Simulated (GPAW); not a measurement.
## 2H-TaSSe monolayer: work function by functional and basis

How far do functional and basis move the work function of 2H-TaSSe monolayer?

Method: GPAW, PAW setups; layer in a repeated cell with vacuum, relaxation of atoms and in-plane cell, in the first sound run; inputs show where later runs differ, in GPAW 26.7.0.

This is a report of a sequence of runs, with most program output left out.

### 1. Set-up

The cell holds 3 atoms: 1 Se, 1 Ta and 1 S. Cell: a = 3.405 Å, b = 3.405 Å, c = 19.625 Å, α = 90.0°, β = 90.0°, γ = 120.0°. Vacuum lies along c.

### 2. Relaxing the atoms

Forces are removed first; all later runs use this geometry.

File run.py:

```python
import json
import numpy as np
from ase import Atoms
from ase.filters import FrechetCellFilter
from ase.optimize import BFGS
from gpaw import GPAW, PW

slab = Atoms(
    ['Se', 'Ta', 'S'],
    positions=[
        [-0.00000, 1.96588, 8.00000],
        [0.00000, 0.00000, 9.92297],
        [-0.00000, 1.96588, 11.62454]],
    cell=[[3.405, 0.0, 0.0], [-1.7025, 2.94882, 0.0], [0.0, 0.0, 19.6245]],
    pbc=[True, True, True])

slab.calc = GPAW(mode=PW(600), xc='PBE', kpts={'size': (9, 9, 1), 'gamma': True},
                 occupations={'name': 'fermi-dirac', 'width': 0.05}, nbands='160%',
                 convergence={'density': 1e-05}, maxiter=200,
                 symmetry={'tolerance': 1e-3}, txt='slab.txt')
result = {}
# The in-plane cell is free; stress needs a cell that repeats along all three vectors
path = []
opt = BFGS(FrechetCellFilter(slab, mask=[1, 1, 0, 0, 0, 1]), maxstep=0.2)
opt.attach(lambda: path.append((slab.get_potential_energy(), slab.positions.tolist(), slab.get_forces().tolist())))
result['relaxed'] = bool(opt.run(fmax=0.02, steps=45))
result['path'] = path
result['cell'] = slab.cell.tolist()
print('in-plane lattice', slab.cell.cellpar().round(4)[[0, 1, 5]])
energy = slab.get_potential_energy()
fermi = slab.calc.get_fermi_level()
v = slab.calc.get_electrostatic_potential().mean((0, 1)) - fermi
n = slab.calc.get_pseudo_density().mean((0, 1))
L = slab.cell[2, 2]
z = np.arange(len(v)) * L / len(v)
low, high = slab.positions[:, 2].min(), slab.positions[:, 2].max()
below, above = np.interp([low - 5.8, high + 5.8], z, v)
slopes = [np.interp(x, z, np.gradient(v, z)) for x in (low - 5.8, high + 5.8)]
eps = np.array([[slab.calc.get_eigenvalues(k, s) for k in range(len(slab.calc.get_ibz_k_points()))]
                for s in range(slab.calc.get_number_of_spins())]) - fermi
top, bottom = eps[eps < 0].max(), eps[eps > 0].min()
dipole = slab.get_dipole_moment()[2]
print(f'energy {energy:.4f} eV, Fermi level {fermi:.4f} eV, dipole {dipole:.5f} e A')
print(f'potential 5.8 A off the faces, from the Fermi level: lower {below:.4f} eV, upper {above:.4f} eV')
print(f'slope of the potential there: lower {slopes[0]:.5f}, upper {slopes[1]:.5f} eV/A')
print(f'nearest levels on the mesh: {top:.4f} and {bottom:.4f} eV')
print('magnetic moment', round(slab.get_magnetic_moment(), 3))
result.update(energy=energy, fermi=fermi, dipole=dipole, below=below, above=above, slopes=slopes, edges=[top, bottom],
              z=z.tolist(), v=v.tolist(), n=n.tolist(), positions=slab.positions.tolist(),
              forces=slab.get_forces(apply_constraint=False).tolist(), moments=slab.get_magnetic_moments().tolist())
json.dump(result, open('result.json', 'w'))
```

Command:

```sh
$ OMP_NUM_THREADS=1 OPENBLAS_NUM_THREADS=1 python run.py
```

Wall time 2.4 min (1 thread of Intel Xeon 6975P-C (Granite Rapids), shared host); peak memory 0.32 GiB.

Numbers from this step:

```yaml
dipole_along_the_normal: -0.01889 e·Å
levels_nearest_the_fermi_level_on_the_mesh: -0.03583, 0.007779 eV from the Fermi level
```

The electrostatic potential energy of an electron (without an applied field's), less the Fermi level, planar mean by z:

| z (Å) | electrostatic potential energy of an electron (without an applied field's), less the Fermi level, planar mean (eV) |
| --- | --- |
| 0 | 5.61 |
| 1 | 5.59 |
| 2 | 5.58 |
| 3 | 5.56 |
| 4 | 5.54 |
| 5 | 5.52 |
| 6 | 5.44 |
| 7 | 4.09 |
| 8 | -15.0 |
| 9 | -4.45 |
| 10 | -19.4 |
| 11 | -8.12 |
| 12 | -1.38 |
| 13 | 5.42 |
| 14 | 5.70 |
| 15 | 5.69 |
| 16 | 5.67 |
| 17 | 5.66 |
| 18 | 5.64 |
| 19 | 5.62 |

The pseudo valence density, planar mean by z:

| z (Å) | pseudo valence density, planar mean (e/Å³) |
| --- | --- |
| 4 | 8.2e-6 |
| 5 | 1.7e-4 |
| 6 | 0.00347 |
| 7 | 0.0705 |
| 8 | 0.282 |
| 9 | 0.396 |
| 10 | 1.13 |
| 11 | 0.466 |
| 12 | 0.285 |
| 13 | 0.0178 |
| 14 | 7.1e-4 |
| 15 | 3.1e-5 |

The relaxation lowered the energy of the cell by 0.527 eV (energies extrapolated to zero smearing; the optimiser's log prints free energies). The largest force left on a free atom is 0.011 eV/Å.

### 3. Plane waves, PBE

With the geometry fixed, the planar mean of the potential gives the vacuum level on each side.

This step: GPAW, PAW setups; slab in vacuum (GPAW 26.7.0).

The cell differs from the one that the last finished run ended in (c 19.625 → 19.234 Å).

Changes to run.py since step 2:

```diff
@@ -3,4 +3,2 @@
 from ase import Atoms
-from ase.filters import FrechetCellFilter
-from ase.optimize import BFGS
 from gpaw import GPAW, PW
@@ -10,21 +8,14 @@
     positions=[
-        [-0.00000, 1.96588, 8.00000],
-        [0.00000, 0.00000, 9.92297],
-        [-0.00000, 1.96588, 11.62454]],
-    cell=[[3.405, 0.0, 0.0], [-1.7025, 2.94882, 0.0], [0.0, 0.0, 19.6245]],
-    pbc=[True, True, True])
+        [-0.00000, 1.96823, 8.00000],
+        [-0.00000, -0.00000, 9.72529],
+        [-0.00000, 1.96823, 11.23414]],
+    cell=[[3.40907, 0.0, 0.0], [-1.70453, 2.95234, 0.0], [0.0, 0.0, 19.2341]],
+    pbc=[True, True, False])
 
-slab.calc = GPAW(mode=PW(600), xc='PBE', kpts={'size': (9, 9, 1), 'gamma': True},
+slab.calc = GPAW(mode=PW(400), xc='PBE', kpts={'size': (9, 9, 1), 'gamma': True},
                  occupations={'name': 'fermi-dirac', 'width': 0.05}, nbands='160%',
                  convergence={'density': 1e-05}, maxiter=200,
+                 poissonsolver={'dipolelayer': 'xy'},
                  symmetry={'tolerance': 1e-3}, txt='slab.txt')
 result = {}
-# The in-plane cell is free; stress needs a cell that repeats along all three vectors
-path = []
-opt = BFGS(FrechetCellFilter(slab, mask=[1, 1, 0, 0, 0, 1]), maxstep=0.2)
-opt.attach(lambda: path.append((slab.get_potential_energy(), slab.positions.tolist(), slab.get_forces().tolist())))
-result['relaxed'] = bool(opt.run(fmax=0.02, steps=45))
-result['path'] = path
-result['cell'] = slab.cell.tolist()
-print('in-plane lattice', slab.cell.cellpar().round(4)[[0, 1, 5]])
 energy = slab.get_potential_energy()
```

Wall time 9.9 s (1 thread); peak memory 0.18 GiB.

This step gave:

- dipole along the normal: -0.01376 e·Å
- levels nearest the Fermi level on the mesh: -0.03602, 0.007770 eV from the Fermi level
- upper work function: 5.737 eV
- lower work function: 5.489 eV

Electrostatic potential energy of an electron (without an applied field's), less the Fermi level, planar mean against z:

z (Å), electrostatic potential energy of an electron (without an applied field's), less the Fermi level, planar mean (eV) and a bar from the least value:
```
      0.0        5.6 ##############################
      0.5        5.5 ##############################
      1.0        5.5 ##############################
      1.5        5.5 ##############################
      2.0        5.5 ##############################
      2.5        5.5 ##############################
      3.0        5.5 ##############################
      3.5        5.5 ##############################
      4.0        5.5 ##############################
      4.5        5.5 ##############################
      5.0        5.5 ##############################
      5.5        5.5 ##############################
      6.0        5.4 ##############################
      6.5        4.9 #############################
      7.0        2.9 ###########################
      7.5       -5.1 #################
      8.0      -18.5 
      8.5       -7.4 ##############
      9.0       -6.0 ###############
      9.5      -17.2 ##
     10.0      -16.1 ###
     10.5       -6.6 ###############
     11.0      -12.5 #######
     11.5       -9.9 ###########
     12.0        1.8 #########################
     12.5        4.9 #############################
     13.0        5.6 ##############################
     13.5        5.7 ##############################
     14.0        5.7 ##############################
     14.5        5.7 ##############################
     15.0        5.7 ##############################
     15.5        5.7 ##############################
     16.0        5.7 ##############################
     16.5        5.7 ##############################
     17.0        5.7 ##############################
     17.5        5.7 ##############################
     18.0        5.7 ##############################
     18.5        5.7 ##############################
     19.0        5.7 ##############################
```

The pseudo valence density, planar mean by z:

z (Å), pseudo valence density, planar mean (e/Å³) and a bar:
```
        4       0.00 
        5       0.00 
        6       0.01 
        7       0.12 ####
        8       0.24 ########
        9       0.42 ##############
       10       0.90 ##############################
       11       0.43 ###############
       12       0.19 #######
       13       0.01 
       14       0.00 
       15       0.00
```

The potential is flat to 2.6e-5 eV/Å where it is read, so the vacuum is wide enough.

### 4. Self-consistent run: xc = "LDA"

The same geometry under LDA, to see how far the functional moves the levels against the vacuum.

Changes to run.py since step 3:

```diff
@@ -14,3 +14,3 @@
 
-slab.calc = GPAW(mode=PW(400), xc='PBE', kpts={'size': (9, 9, 1), 'gamma': True},
+slab.calc = GPAW(mode=PW(400), xc='LDA', kpts={'size': (9, 9, 1), 'gamma': True},
                  occupations={'name': 'fermi-dirac', 'width': 0.05}, nbands='160%',
```

Elapsed: 9.5 s, on 1 thread; peak memory 0.18 GiB.

Numbers from this step:

```yaml
dipole_along_the_normal: -0.01111 e·Å
levels_nearest_the_fermi_level_on_the_mesh: -0.04322, 0.02005 eV from the Fermi level
upper_work_function: 5.977 eV
lower_work_function: 5.776 eV
```

The electrostatic potential energy of an electron (without an applied field's), less the Fermi level, planar mean by z:

z (Å), electrostatic potential energy of an electron (without an applied field's), less the Fermi level, planar mean (eV) and a bar from the least value:
```
        0        5.9 ##############################
        1        5.8 ##############################
        2        5.8 ##############################
        3        5.8 ##############################
        4        5.8 ##############################
        5        5.8 ##############################
        6        5.7 ##############################
        7        3.2 ###########################
        8      -18.1 
        9       -5.6 ################
       10      -15.8 ###
       11      -12.2 #######
       12        2.0 #########################
       13        5.8 ##############################
       14        6.0 ##############################
       15        6.0 ##############################
       16        6.0 ##############################
       17        6.0 ##############################
       18        6.0 ##############################
       19        5.9 ##############################
```

The pseudo valence density, planar mean by z:

z (Å), pseudo valence density, planar mean (e/Å³) and a bar from the least value:
```
     0.00       0.00 
     0.43       0.00 
     1.07       0.00 
     1.50       0.00 
     2.14       0.00 
     2.56       0.00 
     2.99       0.00 
     3.63       0.00 
     4.06       0.00 
     4.70       0.00 
     5.13       0.00 
     5.56       0.00 
     6.20       0.01 
     6.63       0.04 #
     7.27       0.23 ######
     7.69       0.35 #########
     8.12       0.26 #######
     8.76       0.39 ###########
     9.19       0.53 ##############
     9.83       1.12 ##############################
    10.26       0.58 ###############
    10.90       0.46 ############
    11.33       0.36 ##########
    11.75       0.31 ########
    12.40       0.06 ##
    12.82       0.02 
    13.46       0.00 
    13.89       0.00 
    14.32       0.00 
    14.96       0.00 
    15.39       0.00 
    16.03       0.00 
    16.46       0.00 
    16.88       0.00 
    17.52       0.00 
    17.95       0.00 
    18.59       0.00 
    19.02       0.00
```

Force by atom:

| atom | x (eV/Å) | y (eV/Å) | z (eV/Å) | size |
| --- | --- | --- | --- | --- |
| Se1 | 0.000 | 0.000 | 0.671 | 0.671 |
| Ta2 | 0.000 | 0.000 | 0.035 | 0.035 |
| S3 | 0.000 | 0.000 | -0.705 | 0.705 |

The upper face's work function is 5.977 eV, against 5.737 eV in the first plane-wave PBE run at this geometry.

### 5. Self-consistent run: xc = "RPBE"

The same geometry under RPBE, to see how far the functional moves the levels against the vacuum.

Changes to run.py since step 4:

```diff
@@ -14,3 +14,3 @@
 
-slab.calc = GPAW(mode=PW(400), xc='LDA', kpts={'size': (9, 9, 1), 'gamma': True},
+slab.calc = GPAW(mode=PW(400), xc='RPBE', kpts={'size': (9, 9, 1), 'gamma': True},
                  occupations={'name': 'fermi-dirac', 'width': 0.05}, nbands='160%',
```

Elapsed: 10 s, on 1 thread; peak memory 0.18 GiB.

This step gave:

- dipole along the normal: -0.01469 e·Å
- levels nearest the Fermi level on the mesh: -0.03326, 0.004099 eV from the Fermi level
- upper work function: 5.645 eV
- lower work function: 5.380 eV

Electrostatic potential energy of an electron (without an applied field's), less the Fermi level, planar mean against z:

| z (Å) | electrostatic potential energy of an electron (without an applied field's), less the Fermi level, planar mean (eV) |
| --- | --- |
| 0.0 | 5.51 |
| 0.5 | 5.38 |
| 1.0 | 5.38 |
| 1.5 | 5.38 |
| 2.0 | 5.38 |
| 2.5 | 5.38 |
| 3.0 | 5.38 |
| 3.5 | 5.38 |
| 4.0 | 5.38 |
| 4.5 | 5.38 |
| 5.0 | 5.37 |
| 5.5 | 5.35 |
| 6.0 | 5.25 |
| 6.5 | 4.82 |
| 7.0 | 2.83 |
| 7.5 | -5.23 |
| 8.0 | -18.6 |
| 8.5 | -7.46 |
| 9.0 | -6.11 |
| 9.5 | -17.3 |
| 10.0 | -16.2 |
| 10.5 | -6.65 |
| 11.0 | -12.6 |
| 11.5 | -10.0 |
| 12.0 | 1.67 |
| 12.5 | 4.84 |
| 13.0 | 5.48 |
| 13.5 | 5.61 |
| 14.0 | 5.64 |
| 14.5 | 5.64 |
| 15.0 | 5.64 |
| 15.5 | 5.64 |
| 16.0 | 5.65 |
| 16.5 | 5.65 |
| 17.0 | 5.65 |
| 17.5 | 5.65 |
| 18.0 | 5.65 |
| 18.5 | 5.65 |
| 19.0 | 5.60 |

The upper face's work function is 5.645 eV, against 5.737 eV in the first plane-wave PBE run at this geometry.

### 6. Self-consistent run: xc = "revPBE"

The same geometry under revPBE, to see how far the functional moves the levels against the vacuum.

Changes to run.py since step 5:

```diff
@@ -14,3 +14,3 @@
 
-slab.calc = GPAW(mode=PW(400), xc='RPBE', kpts={'size': (9, 9, 1), 'gamma': True},
+slab.calc = GPAW(mode=PW(400), xc='revPBE', kpts={'size': (9, 9, 1), 'gamma': True},
                  occupations={'name': 'fermi-dirac', 'width': 0.05}, nbands='160%',
```

Elapsed: 12 s, on 1 thread; peak memory 0.18 GiB.

This step gave:

```
dipole along the normal                    : -0.01444 e·Å
levels nearest the Fermi level on the mesh : -0.03390, 0.005254 eV from the Fermi level
upper work function                        : 5.644 eV
lower work function                        : 5.383 eV
```

Table of electrostatic potential energy of an electron (without an applied field's), less the Fermi level, planar mean by z:

z (Å), electrostatic potential energy of an electron (without an applied field's), less the Fermi level, planar mean (eV) and a bar from the least value:
```
      0.0        5.5 ##############################
      0.5        5.4 ##############################
      1.0        5.4 ##############################
      1.5        5.4 ##############################
      2.0        5.4 ##############################
      2.5        5.4 ##############################
      3.0        5.4 ##############################
      3.5        5.4 ##############################
      4.0        5.4 ##############################
      4.5        5.4 ##############################
      5.0        5.4 ##############################
      5.5        5.4 ##############################
      6.0        5.3 ##############################
      6.5        4.8 #############################
      7.0        2.8 ###########################
      7.5       -5.2 #################
      8.0      -18.5 
      8.5       -7.4 ##############
      9.0       -6.1 ###############
      9.5      -17.3 ##
     10.0      -16.2 ###
     10.5       -6.6 ###############
     11.0      -12.6 #######
     11.5      -10.0 ###########
     12.0        1.7 #########################
     12.5        4.8 #############################
     13.0        5.5 ##############################
     13.5        5.6 ##############################
     14.0        5.6 ##############################
     14.5        5.6 ##############################
     15.0        5.6 ##############################
     15.5        5.6 ##############################
     16.0        5.6 ##############################
     16.5        5.6 ##############################
     17.0        5.6 ##############################
     17.5        5.6 ##############################
     18.0        5.6 ##############################
     18.5        5.6 ##############################
     19.0        5.6 ##############################
```

The upper face's work function is 5.644 eV, against 5.737 eV in the first plane-wave PBE run at this geometry.

### 7. OptPBE vdW: xc = "optPBE-vdW"

The same geometry under optPBE-vdW, to see how far the functional moves the levels against the vacuum (the van der Waals functionals take revPBE setups).

Changes to run.py since step 6:

```diff
@@ -14,3 +14,3 @@
 
-slab.calc = GPAW(mode=PW(400), xc='revPBE', kpts={'size': (9, 9, 1), 'gamma': True},
+slab.calc = GPAW(mode=PW(400), xc='optPBE-vdW', kpts={'size': (9, 9, 1), 'gamma': True},
                  occupations={'name': 'fermi-dirac', 'width': 0.05}, nbands='160%',
```

Elapsed: 20 s, on 1 thread; peak memory 0.31 GiB.

This step gave:

```yaml
dipole_along_the_normal: -0.01401 e·Å
levels_nearest_the_fermi_level_on_the_mesh: -0.04475, 0.01145 eV from the Fermi level
upper_work_function: 5.945 eV
lower_work_function: 5.692 eV
```

The upper face's work function is 5.945 eV, against 5.737 eV in the first plane-wave PBE run at this geometry.

### 8. Self-consistent run: xc = "vdW-DF2"

The same geometry under vdW-DF2, to see how far the functional moves the levels against the vacuum (the van der Waals functionals take revPBE setups).

Changes to run.py since step 7:

```diff
@@ -14,3 +14,3 @@
 
-slab.calc = GPAW(mode=PW(400), xc='optPBE-vdW', kpts={'size': (9, 9, 1), 'gamma': True},
+slab.calc = GPAW(mode=PW(400), xc='vdW-DF2', kpts={'size': (9, 9, 1), 'gamma': True},
                  occupations={'name': 'fermi-dirac', 'width': 0.05}, nbands='160%',
```

Elapsed: 20 s, on 1 thread; peak memory 0.31 GiB.

This step gave:

* dipole along the normal: -0.01487 e·Å
* levels nearest the Fermi level on the mesh: -0.05930, 0.01936 eV from the Fermi level
* upper work function: 6.057 eV
* lower work function: 5.788 eV

The electrostatic potential energy of an electron (without an applied field's), less the Fermi level, planar mean by z:

| z (Å) | electrostatic potential energy of an electron (without an applied field's), less the Fermi level, planar mean (eV) |
| --- | --- |
| 0 | 5.92 |
| 1 | 5.79 |
| 2 | 5.79 |
| 3 | 5.79 |
| 4 | 5.79 |
| 5 | 5.78 |
| 6 | 5.63 |
| 7 | 3.03 |
| 8 | -18.6 |
| 9 | -6.29 |
| 10 | -16.4 |
| 11 | -12.5 |
| 12 | 1.88 |
| 13 | 5.86 |
| 14 | 6.05 |
| 15 | 6.06 |
| 16 | 6.06 |
| 17 | 6.06 |
| 18 | 6.06 |
| 19 | 6.01 |

The upper face's work function is 6.057 eV, against 5.737 eV in the first plane-wave PBE run at this geometry.

[end of part 1 of 2]

[Logs are printed without paths, hosts, clocks, repeated set-up lines and the standing remarks that a program may print on its own settings, such as how far it seeks lower states.]

[Hosts, paths, dates, database ids (printed as entryN), source tags and the programs' standing remarks are cut or masked in the printed files.]
